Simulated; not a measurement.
# Electron scattering at the Σ3 (111) boundary in fcc Cu, part 2 of 3

How much does the Σ3 (111) boundary in fcc Cu reflect electrons?

unnamed code; plane-wave DFT, PBEsol, PAW files; relaxation of a bicrystal slab with its lowest layers held; PAW set soft_1 (the session's first sound run).

So far. Step 2 (Relaxing the bicrystal): The largest force component on a free atom ends at 0.023 eV/Å, under the tolerance of 0.03, after 4 steps.

## 3. Transmission across the boundary

Bulk layers of each grain are laid under and over the relaxed boundary, and a lead is named in the middle of each, away from the free faces. The mesh across the current, 28×28, is finer than the density's, because channels open and close sharply across the zone. Energies from -0.27 to 0.27 eV in steps of 0.036 eV cover the slope of the Fermi function at 300 K, so the program can form a conductance.

This step: plane-wave DFT, PBEsol, PAW files; ballistic transport by layer matching (Landauer), zero bias; boundary relaxed in a short slab, bulk layers laid on; PAW set soft_1.

System of this step: Σ3 (111) boundary in fcc Cu. The cell holds 22 atoms: 22 Cu. Cell: a = 2.556 Å, b = 2.556 Å, c = 51.498 Å, α = 90.0°, β = 90.0°, γ = 120.0°. It derives from Cu. Regions: lower grain, 9 atoms (9 Cu); boundary, 6 atoms (6 Cu); upper grain, 7 atoms (7 Cu). Vacuum lies along c.

The input, input.yaml:

```yaml
crystal:
  lattice:
    - [2.5561627297, 0.0, 0.0]
    - [-1.2780813649, 2.2137018601, 0.0]
    - [0.0, 0.0, 51.4984000767]
  atoms:
    - { symbol: Cu, position: [-4.0000000002, -8.0000000001, 0.0776723159] }
    - { symbol: Cu, position: [-3.6666666668, -7.3333333335, 0.1181997522] }
    - { symbol: Cu, position: [-3.3333333335, -6.6666666668, 0.1587271885] }
    - { symbol: Cu, position: [-3.0000000001, -6.0000000001, 0.1992546248] }
    - { symbol: Cu, position: [-2.6666666668, -5.3333333334, 0.2397820612] }
    - { symbol: Cu, position: [-2.3333333334, -4.6666666667, 0.2803094975] }
    - { symbol: Cu, position: [-2.0000000001, -4.0, 0.3208369338] }
    - { symbol: Cu, position: [-1.6666666667, -3.3333333334, 0.3613643701] }
    - { symbol: Cu, position: [-1.3333333334, -2.6666666667, 0.4018918064] }
    - { symbol: Cu, position: [1.0, 1.0, 0.4424192427] }
    - { symbol: Cu, position: [0.3333333333, 0.6666666667, 0.481466741] }
    - { symbol: Cu, position: [0.6666666667, 0.3333333333, 0.5207189328] }
    - { symbol: Cu, position: [0.0, 0.0, 0.5600196607] }
    - { symbol: Cu, position: [0.6666666667, 0.3333333333, 0.599409424] }
    - { symbol: Cu, position: [0.3333333333, 0.6666666667, 0.6386356299] }
    - { symbol: Cu, position: [-1.0, -2.0, 0.6791630662] }
    - { symbol: Cu, position: [-1.3333333334, -2.6666666667, 0.7196905025] }
    - { symbol: Cu, position: [-1.6666666667, -3.3333333334, 0.7602179388] }
    - { symbol: Cu, position: [-2.0000000001, -4.0000000001, 0.8007453752] }
    - { symbol: Cu, position: [-2.3333333334, -4.6666666667, 0.8412728115] }
    - { symbol: Cu, position: [-2.6666666668, -5.3333333334, 0.8818002478] }
    - { symbol: Cu, position: [-3.0000000001, -6.0000000001, 0.9223276841] }
kpoints:
  mp_grid: { grid: [11, 11, 1] }
hamiltonian:
  xc: pbesol
  pseudopotentials: { kind: paw, paw: { folder: soft_1 }, xc_functional: pbe }
scf:
  occupations: { method: fermi_dirac, width: 0.1 }
output:
  transmission:
    leads: [[5, 6], [17, 18]]
    kmesh: [28, 28]
    e_range: [-0.27, 0.27]
    de: 0.036
  write_potential: true
  write_density: true
  volumetric_format: npy
  elf: true
```

The run is started by

```sh
> dft run input.yaml --threads 4 --pin off --max-ram 15360MiB --backend cpu --events-out ev --progress --plain --runs-dir out
```

Numbers of over 12 decimals in the logs are rounded to 6 here.

The program printed:

```text
[...]
Crystal: 22 atoms, lattice volume = 291.408 Å³
Basis set: ecut = 420 eV, 5843 PW (Γ)
Bands: 251, of which v1, the nominal top of the filled ones, is band 209 counted from 1 (208 counted from 0)
Symmetry: 6 space group operations
[...]
k-points: 16 of 121 (time reversal used)
[...]
SCF iter   1: F=—  HF=-144975.546223 eV  |F-HF|=—  |Δ(HF+E_count)|=         —  Δρ=2.76e-1  dr2=1.32e2  ethr=3.10e-3  ⟨swp⟩=4.9  Hψ=13032  notcnv=0  defer=318
[...]
SCF iter  14: F=-144951.922246 eV  HF=-144951.922246 eV  |F-HF|=1.95e-8  |Δ(HF+E_count)|=   1.59e-8  Δρ=2.66e-6  dr2=5.16e-8  ethr=2.39e-11  ⟨swp⟩=11.1  Hψ=16647  notcnv=0
SCF 1 converged in 14 iterations: F = -144951.922246 eV  dr2 = 5.16e-8
[...]
transmission: 344 of 3440 steps passed
transmission: 688 of 3440 steps passed
[...]
transmission: 3440 of 3440 steps passed
WARN: The output density's exchange-correlation potential varies sharply where the density is thin. Do not read a vacuum level from v_tot or v_xc, or from such a field of the output density. On a cell that repeats whose density bears no net charge and no dipole along the vacuum's axis use v_es (v_loc + v_h of the components); under efield.dipole_correction with no amplitude use v_es + v_field, which holds any externa [...]
SCF converged after 14 iterations
Free energy (F): -144951.922246 eV
[...]
Internal energy: -144951.721169 eV  (E = F + TS)
E sigma→0 (E₀):  -144951.821708 eV
Entropy (-TS):   -0.201076 eV (-9.140 meV/atom)
Fermi energy:    13.934162 eV
[...]
--- Band table (eV; the first three rows and the last of 16) ---
  k-point 0: bands = [... 205 lower, 12.1741, 12.1741, 12.2236, 12.2236, 12.2632, 12.2632, 12.2836, 12.2836, ... 38 higher]
  k-point 1: bands = [... 205 lower, 12.1691, 12.1816, 12.2314, 12.2709, 12.2885, 12.2923, 12.3569, 12.3575, ... 38 higher]
  k-point 2: bands = [... 205 lower, 12.2522, 12.2886, 12.3133, 12.3627, 12.3634, 12.4085, 12.5923, 12.8076, ... 38 higher]
  k-point 15: bands = [... 205 lower, 16.3681, 16.4452, 16.5177, 16.6008, 16.7506, 16.8069, 17.0605, 17.0675, ... 38 higher]
--- Transmission ---
  basis      : 55 plane waves across, 43 finite elements along
  points     : 80, standing for a mesh of 28 x 28
  filling    : by the input's occupations and mesh, since the crystals that have channels conduct as metals do. If one of these is a semiconductor, that mesh has misplaced its level
  energies   : 16 from -0.270000 to 0.270000 eV about the Fermi level, 0.036000 eV apart; the leads are filled to 0.000000 eV, and channels, transmission and decay are at 0.018000 eV
  crystal 0  : Cu1, at the sites [5, 6], period 2.0871 Å, over 20.87 Å; its Hamiltonian steps by up to 6.4 meV
    offset         : up to 0.0000 Å between an atom of the period and one for which it stands
    filled         : 38.2 meV over the level at which it is neutral
    channels       : 7.844388e-1 a spin
    conductance    : 1.0781e15 S/m² at 300 K; may be off by some 0.0 % by where its bands' edges are placed, 3.6 % from the k-mesh, 0.4 % from the distance to neutral
    slowest decay  : 0.0557 /Å at (0.0714, 0.0357)
[...]
filled         : 40.3 meV over the level at which it is neutral
    channels       : 7.844388e-1 a spin
[...]
slowest decay  : 0.0572 /Å at (0.0714, 0.0357)
  junction   : crystal 0 to crystal 1, 14.09 to 38.80 Å
    transmission   : 7.667351e-1 a spin
    conductance    : 1.0513e15 S/m² at 300 K (1.0847e15 on every other point, 1.0515e15 on every other energy)
    error estimate : 0.0 % from the energy spacing and 0.0 % from band edges of the leads and from resonances (wavevectors taken as independent; lower de), 3.7 % from the k-mesh, 0.2 % from the steps of its leads' Hamiltonians or their offsets (lay more layers), 0.1 % from the distance to neutral
    resistance     : 2.3492e-5 Ω µm² beyond half of each lead's own
```

It took 2.7 min on 4 threads of Arm Neoverse V1, shared host; peak memory 2.4 GiB.

The column dr2 measures how far the density is from self-consistency, as an energy; F and HF (Harris–Foulkes) agree once it is small.

This step gave:

```yaml
free_energy: -144951.9222 eV
energy_at_zero_smearing: -144951.8217 eV
fermi_energy: 13.93 eV
cell_area: 5.659 Å²
step_of_the_lead_s_potential: 6.4 meV
ballistic_conductance_of_the_lead: 1.08e15 S/m²
estimated_errors_of_the_lead_s_conductance: 0, 3.6, 0.4 % (band edges, k-mesh, distance from neutral)
lead_conductance_per_cell: 0.7874 G₀
step_of_the_upper_lead_s_potential: 9 meV
ballistic_conductance_of_the_upper_lead: 1.08e15 S/m²
conductance_of_the_junction: 1.05e15 S/m²
junction_conductance_per_cell: 0.7678 G₀
estimated_errors_of_the_junction_s_conductance: 0, 0, 3.7, 0.2, 0.1 % (energy step, band edges, k-mesh, leads' steps, distance from neutral)
area_resistance_that_the_stack_adds_contact_term_taken_off_spin_by_spin: 0.02349 fΩ m²
```

Per spin. Table of transmission, zone mean by energy, zero at the Fermi level:

| energy (eV) | transmission, zone mean |
| --- | --- |
| -0.270 | 0.759 |
| -0.234 | 0.760 |
| -0.198 | 0.761 |
| -0.162 | 0.762 |
| -0.126 | 0.776 |
| -0.090 | 0.775 |
| -0.054 | 0.766 |
| -0.018 | 0.766 |
| 0.018 | 0.767 |
| 0.054 | 0.767 |
| 0.090 | 0.778 |
| 0.126 | 0.778 |
| 0.162 | 0.776 |
| 0.198 | 0.797 |
| 0.234 | 0.822 |
| 0.270 | 0.821 |

Per spin. Table of open channels, zone mean by energy, zero at the Fermi level:

| energy (eV) | lead | upper lead |
| --- | --- | --- |
| -0.270 | 0.784 | 0.784 |
| -0.234 | 0.784 | 0.784 |
| -0.198 | 0.784 | 0.784 |
| -0.162 | 0.784 | 0.784 |
| -0.126 | 0.800 | 0.800 |
| -0.090 | 0.800 | 0.800 |
| -0.054 | 0.800 | 0.784 |
| -0.018 | 0.784 | 0.784 |
| 0.018 | 0.784 | 0.784 |
| 0.054 | 0.784 | 0.784 |
| 0.090 | 0.800 | 0.800 |
| 0.126 | 0.800 | 0.800 |
| 0.162 | 0.792 | 0.807 |
| 0.198 | 0.823 | 0.823 |
| 0.234 | 0.838 | 0.838 |
| 0.270 | 0.838 | 0.838 |

Transmission over k1 and k2. At -0.0180 eV from the Fermi level (the log's summary may quote the solved energy on the other side of it).

Ten even steps from '_' (0.00) to '@' (1.00), each cell a mean:
```
####@@@@@@@@@@@@@@@@@@@@@@@@######%%________________####
%%@@@@@@@@@@@@@@@@@@@@@@@@@@@@@@%%@@__________________++
@@@@@@@@@@@@@@@@@@@@@@@@@@@@@@@@@@@@**__________________
@@@@@@@@@@@@@@@@@@@@@@@@@@@@@@@@@@@@@@%%________________
@@@@@@@@@@@@@@@@@@@@@@@@@@@@@@@@@@@@@@@@@@::____________
@@@@@@@@@@@@@@@@@@@@@@@@@@@@@@@@@@@@@@@@@@@@==__________
@@@@@@@@@@@@@@@@@@@@@@@@@@@@@@@@@@@@@@@@@@@@@@##________
@@@@@@@@@@@@@@@@@@@@@@@@%%%%@@@@@@@@@@@@@@@@@@@@@@......
%%@@@@@@@@@@@@@@@@@@@@++____++**@@@@@@@@@@@@@@@@@@@@%%%%
##@@@@@@@@@@@@@@@@@@@@__________==@@@@@@@@@@@@@@@@@@%%##
**##@@@@@@@@@@@@@@@@@@##__________@@@@@@@@@@@@@@@@@@@@##
####@@@@@@@@@@@@@@@@@@@@::__________@@@@@@@@@@@@@@@@@@@@
%%%%%%@@@@@@@@@@@@@@@@@@@@==--____--@@@@@@@@@@@@@@@@@@@@
@@------@@@@@@@@@@@@@@@@@@@@@@****@@@@@@@@@@@@@@@@@@@@@@
@@______..@@@@@@@@@@@@@@@@@@@@@@@@@@@@@@@@@@@@@@@@@@@@@@
@@__________##@@@@@@@@@@@@@@@@@@@@@@@@@@@@@@@@@@@@@@@@@@
@@____________==@@@@@@@@@@@@@@@@@@@@@@@@@@@@@@@@@@@@@@@@
@@______________::@@@@@@@@@@@@@@@@@@@@@@@@@@@@@@@@@@@@@@
@@__________________%%@@@@@@@@@@@@@@@@@@@@@@@@@@@@@@@@@@
%%--__________________@@@@@@@@@@@@@@@@@@@@@@@@@@@@@@@@@@
##%%++________________%%##%%%%@@@@@@@@@@@@@@@@@@@@@@@@%%
**##%%################@@##****##%%@@@@@@@@@@@@@@@@@@%%##
```
Columns: k1 (b1) from -0.5 to 0.464; rows upwards: k2 (b2) from -0.5 to 0.464.

Open channels over k1 and k2. At -0.0180 eV from the Fermi level (the log's summary may quote the solved energy on the other side of it).

Ten even steps from '_' (0.00) to '@' (1.00), each cell a mean:
```
@@@@@@@@@@@@@@@@@@@@@@@@@@@@@@@@@@@@________________##@@
@@@@@@@@@@@@@@@@@@@@@@@@@@@@@@@@@@@@__________________++
@@@@@@@@@@@@@@@@@@@@@@@@@@@@@@@@@@@@**__________________
@@@@@@@@@@@@@@@@@@@@@@@@@@@@@@@@@@@@@@%%________________
@@@@@@@@@@@@@@@@@@@@@@@@@@@@@@@@@@@@@@@@@@::____________
@@@@@@@@@@@@@@@@@@@@@@@@@@@@@@@@@@@@@@@@@@@@++__________
@@@@@@@@@@@@@@@@@@@@@@@@@@@@@@@@@@@@@@@@@@@@@@##________
@@@@@@@@@@@@@@@@@@@@@@@@%%%%@@@@@@@@@@@@@@@@@@@@@@......
@@@@@@@@@@@@@@@@@@@@@@**____****@@@@@@@@@@@@@@@@@@@@@@@@
@@@@@@@@@@@@@@@@@@@@@@__________==@@@@@@@@@@@@@@@@@@@@@@
@@@@@@@@@@@@@@@@@@@@@@##__________@@@@@@@@@@@@@@@@@@@@@@
@@@@@@@@@@@@@@@@@@@@@@@@::__________@@@@@@@@@@@@@@@@@@@@
@@@@@@@@@@@@@@@@@@@@@@@@@@====____==@@@@@@@@@@@@@@@@@@@@
@@------@@@@@@@@@@@@@@@@@@@@@@****@@@@@@@@@@@@@@@@@@@@@@
@@______..@@@@@@@@@@@@@@@@@@@@@@@@@@@@@@@@@@@@@@@@@@@@@@
@@__________##@@@@@@@@@@@@@@@@@@@@@@@@@@@@@@@@@@@@@@@@@@
@@____________++@@@@@@@@@@@@@@@@@@@@@@@@@@@@@@@@@@@@@@@@
@@______________::@@@@@@@@@@@@@@@@@@@@@@@@@@@@@@@@@@@@@@
@@__________________%%@@@@@@@@@@@@@@@@@@@@@@@@@@@@@@@@@@
@@--__________________@@@@@@@@@@@@@@@@@@@@@@@@@@@@@@@@@@
@@@@++________________@@@@@@@@@@@@@@@@@@@@@@@@@@@@@@@@@@
@@@@@@################@@@@@@@@@@@@@@@@@@@@@@@@@@@@@@@@@@
```
Columns: k1 (b1) from -0.5 to 0.464; rows upwards: k2 (b2) from -0.5 to 0.464.

Electrostatic potential energy in the ca plane at fractional y = 0.000, with atoms of Cu within 0.2 Å of it. With pseudopotentials it is smooth inside the atoms' cores, unlike the true potential.

Ten even steps from '0' (-47 eV) to '9' (19 eV), each cell a mean:
```
16999999999998400169999999999985001699999999
48998899998899732489988999988997324899999999
89987789986789877899877899867899778999999999
99975579875689999999755798756899999999999999
89986689876689988899866899766899888999999999
68988899988899854689888899888998546899999999
27999999999998510279999999999995102699999999
06999999999998400059999999999984000599999999
```
Columns run along c (16.0 Å, from fractional 0.69 to 1.00 of the cell; values clipped at the 3rd and 97th percentile), rows up along a (2.6 Å). Atoms in or near the plane, at fractional coordinates: Cu at (0.80, 0.00), Cu at (0.92, 0.00).

ELF in the ca plane at fractional y = 0.000, with atoms of Cu within 0.2 Å of it. It is the smooth field of the valence electrons, not physical close to the nuclei.

Ten even steps from '0' (0.00) to '9' (0.73), each cell a mean:
```
22333333333332246323333333333322363211100000
22322223222232222223222233222222222221100000
22222222222223222222222222222222222222100000
33222222222223332332222222222223333332100000
23222222222223222232222222222222222222100000
22322223222222222223222232222222222221100000
22333223322332234223332233223322342211100000
32343333333332269423433333333322594211100000
```
Columns run along c (16.0 Å, from fractional 0.69 to 1.00 of the cell), rows up along a (2.6 Å). Atoms in or near the plane, at fractional coordinates: Cu at (0.80, 0.00), Cu at (0.92, 0.00).

Valence density in the ca plane at fractional y = 0.000, with atoms of Cu within 0.2 Å of it. It is the smooth field of the valence electrons, not physical close to the nuclei.

Ten steps, logarithmic in the rise over the least value, from '0' (0 e/Å³) to '9' (58 e/Å³), each cell a mean:
```
52000000000000378620000000000002786200000000
31001100001000145310011000010001453100000000
10011110011100011100111100111000111000000000
00012210012210000000122100122100000000000000
00012210012110011000122100121100110000000000
21001100011100123210011000111001232000000000
41000000000000267510000000000002675100000000
62000000000001389720000000000013897200000000
```
Columns run along c (16.0 Å, from fractional 0.69 to 1.00 of the cell), rows up along a (2.6 Å). Atoms in or near the plane, at fractional coordinates: Cu at (0.80, 0.00), Cu at (0.92, 0.00).

The larger of the two leads' potential steps is 9 meV from period to period, small in itself. The program estimates the junction's conductance to 3.7 % from the k-mesh, 0.1 % from the leads' distance from neutral and 0.2 % from their steps.

By hand: 1/G − 1/G_lead = 1/1.051 − 1/1.078 = 0.0236 fΩ m² with G in 10¹⁵ S/m².

## 4. Specific resistance

This step: plane-wave DFT, PBEsol, PAW files; ballistic transport by layer matching (Landauer), zero bias; specific resistance of the boundary; PAW set soft_1.

Numbers from this step:

```
area resistance                      : 0.02519 fΩ m²
T over the leads' mean channel count : 0.9734
```

Averaged over the energies near the Fermi level, 97.3 % of the channels pass, which makes 0.0252 fΩ m².

By hand, with T and the leads' channels N averaged over the energies near the Fermi level: RA = A (h/2e²)(1/T − ½[1/N₁ + 1/N₂]) = 5.659×10⁻²⁰ m² × 12 906 Ω × (1/0.7698 − ½[1/0.7921 + 1/0.7895]) = 0.0252 fΩ m².

(Continued in part 3 of 3.)

[Logs are printed without paths, hosts, clocks, repeated set-up lines and the standing remarks that a program may print on its own settings, such as how far it seeks lower states.]

[Hosts, paths, dates, database ids (printed as entryN), source tags and the programs' standing remarks are cut or masked in the printed files.]
